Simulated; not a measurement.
# Br on Pt(100): change of the work function, part 3 of 4

Wanted: Δφ(θ) for Br/Pt(100), starting from the hollow site.

Plane-wave DFT, PBE, built-in PAW.

So far, work function, upper face (eV): step 2 (the clean slab) 5.66; step 3 (37 atoms, coverage 0.111 ML, cell 3x3) 5.24.

## 4. The covered slab, k-mesh 6×6×1, coverage 0.25 ML

System of this step: Br/Pt(100). The cell holds 17 atoms: 16 Pt and 1 Br. Its edges and angles: a = 5.544 Å, b = 5.544 Å, c = 25.702 Å, α = 90.0°, β = 90.0°, γ = 90.0°. Vacuum lies along c.

Another coverage, to see how the dipoles act on each other as their distance changes.

The input, input.yaml:

```yaml
crystal:
  lattice:
    - [5.5437171646, 0.0, 0.0]
    - [0.0, 5.5437171646, 0.0]
    - [0.0, 0.0, 25.7023289771]
  atoms:
    - { symbol: Pt, position: [0.25, 0.25, 0.3501628202] }
    - { symbol: Pt, position: [0.0, 0.0, 0.426420501] }
    - { symbol: Pt, position: [0.25, 0.25, 0.5044312626] }
    - { symbol: Pt, position: [0.0, 0.0, 0.581211683] }
    - { symbol: Pt, position: [0.25, 0.75, 0.3501628202] }
    - { symbol: Pt, position: [0.0, 0.5, 0.426420501] }
    - { symbol: Pt, position: [0.25, 0.75, 0.5044312626] }
    - { symbol: Pt, position: [0.0, 0.5, 0.581211683] }
    - { symbol: Pt, position: [0.75, 0.25, 0.3501628202] }
    - { symbol: Pt, position: [0.5, 0.0, 0.426420501] }
    - { symbol: Pt, position: [0.75, 0.25, 0.5044312626] }
    - { symbol: Pt, position: [0.5, 0.0, 0.581211683] }
    - { symbol: Pt, position: [0.75, 0.75, 0.3501628202] }
    - { symbol: Pt, position: [0.5, 0.5, 0.426420501] }
    - { symbol: Pt, position: [0.75, 0.75, 0.5044312626] }
    - { symbol: Pt, position: [0.5, 0.5, 0.581211683] }
    - { symbol: Br, position: [0.25, 0.25, 0.6498371798] }
kpoints:
  mp_grid: { grid: [6, 6, 1] }
hamiltonian:
  xc: pbe
scf:
  occupations: { method: fermi_dirac, width: 0.1 }
  convergence: { dr2_threshold: 1.0e-08 }
efield:
  axis: 3
  dipole_correction: true
  ramp_position: 0.97
  ramp_width: 0.06
relax:
  f_tol: 0.02
  max_steps: 60
  constraints: [{ sites: [0, 1, 4, 5, 8, 9, 12, 13] }]
output:
  dos: { projected: true, e_range: [-8, 4] }
  write_potential: true
  write_density: true
  volumetric_format: npy
  elf: true
```

Command:

```
$ dft run input.yaml --threads 4 --pin off --max-ram 16384MiB --backend cpu --events-out ev --progress --plain --runs-dir out
```

Numbers of over 12 decimals in the logs are rounded to 6 here.

What it wrote:

```text
[...]
Crystal: 17 atoms, lattice volume = 789.905 Å³
Basis set: ecut = 420 eV, 15481 PW (Γ), exchange–correlation on 80×80×360 points (8 copies of the dense FFT grid, shifted against one another)
Bands: 177, of which v1, the nominal top of the filled ones, is band 148 counted from 1 (147 counted from 0)
Symmetry: 8 space group operations
[...]
k-points: 10 of 36
[...]
SCF iter   1: F=—  HF=-203146.384961 eV  |F-HF|=—  |Δ(HF+E_count)|=         —  Δρ=1.29e-2  dr2=2.36e1  ethr=1.77e-3  p=0.067 e·Å  D=1.54e-2 V/Å  ΔV_dip=-0.40 eV  dr2_dipole=8.43e0  V_vac-E_F(+/−)=4.66/5.05 eV  ⟨swp⟩=7.3  Hψ=7547  notcnv=0  defer=68
[...]
SCF iter  13: F=-203146.076727 eV  HF=-203146.076727 eV  |F-HF|=1.36e-8  |Δ(HF+E_count)|=   4.22e-8  Δρ=4.44e-7  dr2=5.41e-9  ethr=3.39e-12  p=0.159 e·Å  D=3.65e-2 V/Å  ΔV_dip=-0.94 eV  dr2_dipole=1.08e-9  V_vac-E_F(+/−)=4.73/5.67 eV  ⟨swp⟩=18.0  Hψ=14018  notcnv=0
SCF 1 converged in 13 iterations: F = -203146.076727 eV  dr2 = 5.41e-9
[...]
relax step   1: F+E_penalty+E_count = -203146.07672706 eV  Δ(F+E_penalty+E_count) = +0.000e0 eV  max|allowed force component| = 7.428e-1 eV/Å  Δτ_max = 0.0000 Å  (13 SCF iters, accepted)
[...]
SCF iter  12: F=-203146.132947 eV  HF=-203146.132947 eV  |F-HF|=1.81e-8  |Δ(HF+E_count)|=   5.53e-8  Δρ=6.59e-7  dr2=6.03e-9  ethr=1.17e-12  p=0.144 e·Å  D=3.30e-2 V/Å  ΔV_dip=-0.85 eV  dr2_dipole=1.49e-11  V_vac-E_F(+/−)=4.82/5.67 eV  ⟨swp⟩=15.3  Hψ=13737  notcnv=0
SCF 2 converged in 12 iterations: F = -203146.132947 eV  dr2 = 6.03e-9
relax step   2: F+E_penalty+E_count = -203146.13294687 eV  Δ(F+E_penalty+E_count) = -5.622e-2 eV  max|allowed force component| = 5.472e-1 eV/Å  Δτ_max = 0.1232 Å  (12 SCF iters, accepted)
SCF iter   1: F=—  HF=-203146.216898 eV  |F-HF|=—  |Δ(HF+E_count)|=         —  Δρ=3.56e-3  dr2=3.02e-1  ethr=6.73e-4  p=0.144 e·Å  D=3.30e-2 V/Å  ΔV_dip=-0.85 eV  dr2_dipole=9.31e-2  V_vac-E_F(+/−)=4.81/5.66 eV  ⟨swp⟩=4.7  Hψ=3669  notcnv=0  defer=130
[...]
SCF iter  11: F=-203146.205025 eV  HF=-203146.205025 eV  |F-HF|=6.78e-9  |Δ(HF+E_count)|=   2.56e-8  Δρ=4.62e-7  dr2=3.75e-9  ethr=3.39e-12  p=0.151 e·Å  D=3.46e-2 V/Å  ΔV_dip=-0.89 eV  dr2_dipole=3.52e-10  V_vac-E_F(+/−)=4.78/5.67 eV  ⟨swp⟩=10.0  Hψ=11451  notcnv=0
SCF 3 converged in 11 iterations: F = -203146.205025 eV  dr2 = 3.75e-9
relax step   3: F+E_penalty+E_count = -203146.20502479 eV  Δ(F+E_penalty+E_count) = -7.208e-2 eV  max|allowed force component| = 4.163e-2 eV/Å  Δτ_max = 0.0556 Å  (11 SCF iters, accepted)
SCF iter   1: F=—  HF=-203146.206613 eV  |F-HF|=—  |Δ(HF+E_count)|=         —  Δρ=6.23e-4  dr2=1.47e-2  ethr=3.11e-5  p=0.151 e·Å  D=3.46e-2 V/Å  ΔV_dip=-0.89 eV  dr2_dipole=4.35e-3  V_vac-E_F(+/−)=4.78/5.67 eV  ⟨swp⟩=2.0  Hψ=3107  notcnv=0  defer=128
[...]
SCF iter   9: F=-203146.205437 eV  HF=-203146.205437 eV  |F-HF|=2.27e-8  |Δ(HF+E_count)|=   6.86e-8  Δρ=5.78e-7  dr2=4.79e-9  ethr=3.39e-12  p=0.151 e·Å  D=3.46e-2 V/Å  ΔV_dip=-0.89 eV  dr2_dipole=1.25e-11  V_vac-E_F(+/−)=4.78/5.67 eV  ⟨swp⟩=14.3  Hψ=13459  notcnv=0
SCF 4 converged in 9 iterations: F = -203146.205437 eV  dr2 = 4.79e-9
relax step   4: F+E_penalty+E_count = -203146.20543659 eV  Δ(F+E_penalty+E_count) = -4.118e-4 eV  max|allowed force component| = 1.583e-2 eV/Å  Δτ_max = 0.0117 Å  (9 SCF iters, accepted)
[...]
SCF converged after 9 iterations
Free energy (F): -203146.205437 eV
[...]
Internal energy: -203145.280375 eV  (E = F + TS)
E sigma→0 (E₀):  -203145.742906 eV
Entropy (-TS):   -0.925062 eV (-54.415 meV/atom)
Fermi energy:    3.845476 eV
Dipole field:    D = 0.034558 V/Å  (p = 0.150857 e·Å, saw-weighted, corrected)
Work function:   Φ+ = 4.7814 eV   Φ− = 5.6696 eV
[...]
--- Forces (eV/Å), atoms counted from 1 ---
  atom   1  Pt    -0.00000000     0.00000000    -0.29022337
  atom   2  Pt    -0.05684522    -0.05684522     0.09314987
  atom   3  Pt     0.00000000     0.00000000     0.00398467
  atom   4  Pt    -0.00455124    -0.00455124    -0.01582638
  atom   5  Pt    -0.00000000     0.00000000    -0.01517113
  atom   6  Pt    -0.05684522     0.05684522     0.09314987
  atom   7  Pt     0.00000000     0.00000000     0.01012280
  atom   8  Pt    -0.00455124     0.00455124    -0.01582638
  atom   9  Pt    -0.00000000     0.00000000    -0.01517113
  atom  10  Pt     0.05684522    -0.05684522     0.09314987
  atom  11  Pt     0.00000000     0.00000000     0.01012280
  atom  12  Pt     0.00455124    -0.00455124    -0.01582638
  atom  13  Pt    -0.00000000     0.00000000    -0.02561617
  atom  14  Pt     0.05684522     0.05684522     0.09314987
  atom  15  Pt     0.00000000     0.00000000     0.01413591
  atom  16  Pt     0.00455124     0.00455124    -0.01582638
  atom  17  Br    -0.00000000     0.00000000    -0.00150838
  max |Σ_I F_I| component: 3.00e-5 eV/Å
--- Band table (eV; the first three rows and the last of 10) ---
  k-point 0: bands = [... 144 lower, 3.9554, 4.0548, 4.0548, 4.3062, 4.3938, 4.3963, 4.8249, 4.8906, ... 25 higher]
  k-point 1: bands = [... 144 lower, 3.8150, 3.8663, 3.9540, 4.0462, 4.0627, 4.1270, 4.3658, 4.4422, ... 25 higher]
  k-point 2: bands = [... 144 lower, 3.7211, 3.7701, 3.8494, 3.8697, 3.9412, 4.0675, 4.0708, 4.1221, ... 25 higher]
  k-point 9: bands = [... 144 lower, 2.9173, 3.2719, 3.2719, 3.7288, 3.8736, 3.8981, 3.9075, 3.9075, ... 25 higher]
--- Relaxed structure (4 steps of the walk, 4 accepted, 0 SCFs on fresh bases) ---
  F+E_penalty+E_count = -203146.20543659 eV   max|allowed force component| = 1.583e-2 eV/Å
  atoms:
    - { symbol: Pt, position: [0.25, 0.25, 0.350163] }
    - { symbol: Pt, position: [0.0, 0.0, 0.426421] }
    - { symbol: Pt, position: [0.25, 0.25, 0.504224] }
    - { symbol: Pt, position: [-0.00503847, -0.00503847, 0.583077] }
    - { symbol: Pt, position: [0.25, 0.75, 0.350163] }
    - { symbol: Pt, position: [0.0, 0.5, 0.426421] }
    - { symbol: Pt, position: [0.25, 0.75, 0.503605] }
    - { symbol: Pt, position: [-0.00503847, 0.505038, 0.583077] }
    - { symbol: Pt, position: [0.75, 0.25, 0.350163] }
    - { symbol: Pt, position: [0.5, 0.0, 0.426421] }
    - { symbol: Pt, position: [0.75, 0.25, 0.503605] }
    - { symbol: Pt, position: [0.505038, -0.00503847, 0.583077] }
    - { symbol: Pt, position: [0.75, 0.75, 0.350163] }
    - { symbol: Pt, position: [0.5, 0.5, 0.426421] }
    - { symbol: Pt, position: [0.75, 0.75, 0.507497] }
    - { symbol: Pt, position: [0.505038, 0.505038, 0.583077] }
    - { symbol: Br, position: [0.25, 0.25, 0.652144] }
```

Wall time 5.7 min (4 threads of Arm Neoverse N1, shared host); peak memory 3.4 GiB.

Step by step:

```csv
step,energy less that of the first step (eV),largest force component (eV/Å)
1,0.0000,0.7428
2,-0.0562,0.5472
3,-0.1283,0.0416
4,-0.1287,0.0158
```

Forces are held to the 8 operations that the run works with; a distortion that breaks them can't arise in this run.

The atoms that moved most (Å):

| atom | dx | dy | dz | length |
| --- | --- | --- | --- | --- |
| Pt15 | 0.000 | 0.000 | 0.079 | 0.079 |
| Pt4 | -0.028 | -0.028 | 0.048 | 0.062 |
| Pt12 | 0.028 | -0.028 | 0.048 | 0.062 |
| Pt8 | -0.028 | 0.028 | 0.048 | 0.062 |
| Pt16 | 0.028 | 0.028 | 0.048 | 0.062 |
| Br17 | 0.000 | 0.000 | 0.059 | 0.059 |
| Pt7 | 0.000 | 0.000 | -0.021 | 0.021 |
| Pt11 | 0.000 | 0.000 | -0.021 | 0.021 |

Final coordinates:

```cif
data_structure
_symmetry_space_group_name_H-M 'P 1'
_symmetry_Int_Tables_number 1
_cell_length_a 5.5437
_cell_length_b 5.5437
_cell_length_c 25.7023
_cell_angle_alpha 90.000
_cell_angle_beta 90.000
_cell_angle_gamma 90.000
_cell_volume 789.90
loop_
_atom_site_label
_atom_site_type_symbol
_atom_site_fract_x
_atom_site_fract_y
_atom_site_fract_z
_atom_site_occupancy
Pt1 Pt 0.25000 0.25000 0.35016 1
Pt2 Pt 0.00000 0.00000 0.42642 1
Pt3 Pt 0.25000 0.25000 0.50422 1
Pt4 Pt 0.99496 0.99496 0.58308 1
Pt5 Pt 0.25000 0.75000 0.35016 1
Pt6 Pt 0.00000 0.50000 0.42642 1
Pt7 Pt 0.25000 0.75000 0.50360 1
Pt8 Pt 0.99496 0.50504 0.58308 1
Pt9 Pt 0.75000 0.25000 0.35016 1
Pt10 Pt 0.50000 0.00000 0.42642 1
Pt11 Pt 0.75000 0.25000 0.50360 1
Pt12 Pt 0.50504 0.99496 0.58308 1
Pt13 Pt 0.75000 0.75000 0.35016 1
Pt14 Pt 0.50000 0.50000 0.42642 1
Pt15 Pt 0.75000 0.75000 0.50750 1
Pt16 Pt 0.50504 0.50504 0.58308 1
Br17 Br 0.25000 0.25000 0.65214 1
```

This step gave:

```
energy at zero smearing        : -203145.7429 eV
work function, upper face      : 4.781 eV
work function, lower face      : 5.670 eV
dipole along the normal        : 0.1509 e·Å
step between the vacuum levels : -0.8882 eV
```

The density of states has structure finer than the step of the table below, so its rows give means over 0.25 eV, whole bins alone (the curve runs from -8 to 1.98 eV). Peaks (eV: height): -4.780: 70.9, -3.760: 45.7, -3.340: 51.7, -3.220: 45.9, -3.010: 40.6, -2.140: 47.0, -0.030: 41.5.

Table of density of states by energy, zero at the Fermi level; means over each step:

energy (eV), density of states (states/eV a cell) and a bar:
```
    -7.75        1.6 
    -7.50        3.2 #
    -7.25        3.3 #
    -7.00        4.6 ##
    -6.75       10.5 #######
    -6.50        9.2 ######
    -6.25       18.1 #############
    -6.00       19.4 ##############
    -5.75       22.9 #################
    -5.50       21.1 ################
    -5.25       17.3 #############
    -5.00       20.8 ###############
    -4.75       26.9 ####################
    -4.50       17.6 #############
    -4.25       23.6 ##################
    -4.00       21.9 ################
    -3.75       24.2 ##################
    -3.50       25.3 ###################
    -3.25       38.8 ##############################
    -3.00       24.6 ###################
    -2.75       21.5 ################
    -2.50       19.5 ##############
    -2.25       30.9 ########################
    -2.00       25.0 ###################
    -1.75       24.4 ##################
    -1.50       24.6 ###################
    -1.25       28.6 ######################
    -1.00       26.0 ####################
    -0.75       28.5 ######################
    -0.50       29.5 #######################
    -0.25       23.7 ##################
     0.00       33.0 #########################
     0.25       16.6 ############
     0.50        9.7 #######
     0.75        7.3 #####
     1.00        5.3 ###
     1.25        4.4 ##
     1.50        5.3 ###
     1.75        4.9 ###
```

Projected DOS per atom over height of the atomic layer and energy from the Fermi level. Layers: Pt4 Pt4 Pt4 Pt4 Br from below.

Ten even steps from '0' (0.05 states/eV) to '9' (2.44 states/eV), each cell a mean:
```
00000
00000
11010
22221
77762
86561
94470
84580
74470
94580
63361
79871
45652
55654
34545
35546
37524
27635
03423
02211
00000
00000
```
Columns: height of the atomic layer (Å) from 9 to 16.8 (not evenly spaced); rows upwards: energy from the Fermi level (eV) from -7.96 to 1.95.

ELF in the ca plane at fractional y = 0.250, with atoms of Pt and Br within 0.2 Å of it. It is the smooth field of the valence electrons, not physical close to the nuclei.

Ten even steps from '0' (0.00) to '9' (0.90), each cell a mean:
```
23332222222222332222321112211000000000000000
23454322222234543222221100000000000000000000
35677532112256775321111000000000000000000000
35777632111357776321111000000000000000000000
35677532112256775321111000000000000000000000
23454322222234543222221100000000000000000000
23332222222222332222321112221000000000000000
23332222332222322222222356653200000000000000
23333222222223432222224799986410000000000000
34666432112245664221126866998520000000000000
35777632111357776321137500698631000000000000
35777632111357776321137510698631000000000000
34566432112235664221126866998520000000000000
23333222222223432222224799986310000000000000
23332222332222322222222356653200000000000000
```
Columns run along c (16.0 Å, from fractional 0.31 to 0.93 of the cell), rows up along a (5.5 Å). Atoms in or near the plane, at fractional coordinates: Pt at (0.35, 0.25), Pt at (0.50, 0.25), Pt at (0.35, 0.75), Pt at (0.50, 0.75), Br at (0.65, 0.25).

Valence density in the ca plane at fractional y = 0.250, with atoms of Pt and Br within 0.2 Å of it. It is the smooth field of the valence electrons, not physical close to the nuclei.

Ten steps, logarithmic in the rise over the least value, from '0' (0 e/Å³) to '9' (11 e/Å³), each cell a mean:
```
12343322222223432222221110000000000000000000
24676432222346764322211000000000000000000000
36899742212368986321111000000000000000000000
36999742112379997421110000000000000000000000
36898742212368986321111000000000000000000000
24676432222246764222211000000000000000000000
12333322222223432222221110000000000000000000
12233222332223332222222222110000000000000000
13455322222234553222222344321000000000000000
25788632222357885322223455431000000000000000
36999742112369997421124433542000000000000000
36999742112369997421124433542000000000000000
25788632222357875322223455431000000000000000
13455322222234543222222344321000000000000000
12233222332223332222222222110000000000000000
```
Columns run along c (16.0 Å, from fractional 0.31 to 0.93 of the cell), rows up along a (5.5 Å). Atoms in or near the plane, at fractional coordinates: Pt at (0.35, 0.25), Pt at (0.50, 0.25), Pt at (0.35, 0.75), Pt at (0.50, 0.75), Br at (0.65, 0.25).

Electrostatic potential energy in the ca plane at fractional y = 0.250, with atoms of Pt and Br within 0.2 Å of it. With pseudopotentials it is smooth inside the atoms' cores, unlike the true potential.

Values in eV, 8 rows by 16 columns, each cell a mean:
```
  0 -15   4   4  -2 -14   4   5   7   8   9   9   9   9   9   9
-24 -63  -4   6 -28 -63  -2   8   9   9   9   9   9   9   9   9
-18 -54  -2   6 -21 -53   0   7   8   9   9   9   9   9   9   9
  4  -4   4   4   2  -3   5   4   7   8   9   9   9   9   9   9
  0 -15   4   4  -1 -14   4   4  -3  -7   7   9   9   9   9   9
-24 -63  -4   6 -26 -63  -3   6 -38 -53   5   9   9   9   9   9
-18 -54  -1   6 -20 -54  -1   5 -29 -43   5   9   9   9   9   9
  4  -4   4   4   3  -4   5   4   3   1   8   9   9   9   9   9
```
Columns run along c (16.0 Å, from fractional 0.31 to 0.93 of the cell; values clipped at the 3rd and 97th percentile), rows up along a (5.5 Å). Atoms in or near the plane, at fractional coordinates: Pt at (0.35, 0.25), Pt at (0.50, 0.25), Pt at (0.35, 0.75), Pt at (0.50, 0.75), Br at (0.65, 0.25).

The relaxation took 4 steps and lowered the energy by 0.13 eV; the largest force on the free atoms ends at 0.016 eV/Å.

By hand: a sheet of dipoles makes a step −p/(ε₀A) in the electron's potential. With e/ε₀ = 180.95 V·Å, p = 0.1509 e·Å and A = 30.73 Å², that is −180.95 × (0.1509) / 30.73 = -0.888 eV, and the two vacuum levels of the run differ by -0.888 eV.

The covered face has 4.78 eV, -0.87 eV against the clean one; the bare back face has moved by +0.02 eV, a measure of how thin the slab is.

## 5. Adsorbate added, k-mesh 6×6×1, coverage 0.5 ML

System of this step: Br/Pt(100). The cell holds 18 atoms: 16 Pt and 2 Br. Cell: a = 5.544 Å, b = 5.544 Å, c = 25.702 Å, α = 90.0°, β = 90.0°, γ = 90.0°. Vacuum lies along c.

Another coverage, to see how the dipoles act on each other as their distance changes.

Edit input.yaml of step 4 so:

```diff
@@ -23,2 +23,3 @@
     - { symbol: Br, position: [0.25, 0.25, 0.6498371798] }
+    - { symbol: Br, position: [0.75, 0.75, 0.6498371798] }
 kpoints:
```

What it wrote:

```text
[...]
Crystal: 18 atoms, lattice volume = 789.905 Å³
Basis set: ecut = 420 eV, 15481 PW (Γ), exchange–correlation on 80×80×360 points (8 copies of the dense FFT grid, shifted against one another)
Bands: 182, of which v1, the nominal top of the filled ones, is band 151 counted from 1 (150 counted from 0)
Symmetry: 16 space group operations
[...]
- { symbol: Pt, position: [0.25, 0.75, 0.502556] }
    - { symbol: Pt, position: [0, 0.5, 0.582729] }
[...]
- { symbol: Pt, position: [0.75, 0.75, 0.350163] }
    - { symbol: Pt, position: [0.5, 0.5, 0.426421] }
    - { symbol: Pt, position: [0.75, 0.75, 0.506204] }
    - { symbol: Pt, position: [0.5, 0.5, 0.582729] }
    - { symbol: Br, position: [0.25, 0.25, 0.659601] }
    - { symbol: Br, position: [0.75, 0.75, 0.659601] }
[key lines of the parts left out:]
SCF converged after 9 iterations
Free energy (F): -205929.937006 eV
Fermi energy:    4.109811 eV
Dipole field:    D = 0.025775 V/Å  (p = 0.112515 e·Å, saw-weighted, corrected)
Work function:   Φ+ = 5.0167 eV   Φ− = 5.6791 eV
```

Wall time 6.6 min (4 threads); peak memory 3.5 GiB; 26 min of CPU time.

Relaxation path:

```csv
step,energy less that of the first step (eV),largest force component (eV/Å)
1,0.0000,1.1501
2,-0.2569,0.6541
3,-0.3106,0.1121
4,-0.3135,0.0205
5,-0.3136,0.0017
```

The run keeps the 16 symmetry operations that it works with, so distortions that break them were not tested.

The atoms that moved most (Å):

```csv
atom,dx,dy,dz,length
Br18,0.000,0.000,0.251,0.251
Br17,0.000,0.000,0.251,0.251
Pt7,0.000,0.000,-0.048,0.048
Pt11,0.000,0.000,-0.048,0.048
Pt15,0.000,0.000,0.046,0.046
Pt3,0.000,0.000,0.046,0.046
Pt12,0.000,0.000,0.039,0.039
Pt16,0.000,0.000,0.039,0.039
```

The relaxed structure:

```xyz
18
Lattice="5.5437 0.0000 0.0000 0.0000 5.5437 0.0000 0.0000 0.0000 25.7023" Properties=species:S:1:pos:R:3
Pt    1.3859    1.3859    9.0000
Pt    0.0000    0.0000   10.9600
Pt    1.3859    1.3859   13.0106
Pt    0.0000    0.0000   14.9775
Pt    1.3859    4.1578    9.0000
Pt    0.0000    2.7719   10.9600
Pt    1.3859    4.1578   12.9169
Pt    0.0000    2.7719   14.9775
Pt    4.1578    1.3859    9.0000
Pt    2.7719    0.0000   10.9600
Pt    4.1578    1.3859   12.9169
Pt    2.7719    0.0000   14.9775
Pt    4.1578    4.1578    9.0000
Pt    2.7719    2.7719   10.9600
Pt    4.1578    4.1578   13.0106
Pt    2.7719    2.7719   14.9775
Br    1.3859    1.3859   16.9533
Br    4.1578    4.1578   16.9533
```

(Part 3 of 4 ends here.)

[Logs are printed without paths, hosts, clocks, repeated set-up lines and the standing remarks that a program may print on its own settings, such as how far it seeks lower states.]

[Hosts, paths, dates, database ids (printed as entryN), source tags and the programs' standing remarks are cut or masked in the printed files.]

[Maps of the electrostatic potential energy from the program leave out the sawtooth potential of an applied field or a dipole correction, so their vacuum need not be flat; planar profiles and work functions include it.]

[The density of states shown here was stored with 400 of the rows of the run's finer table, so its peaks can read low, often by over a quarter, or be missed, and its means over a window can be off by a tenth or more.]
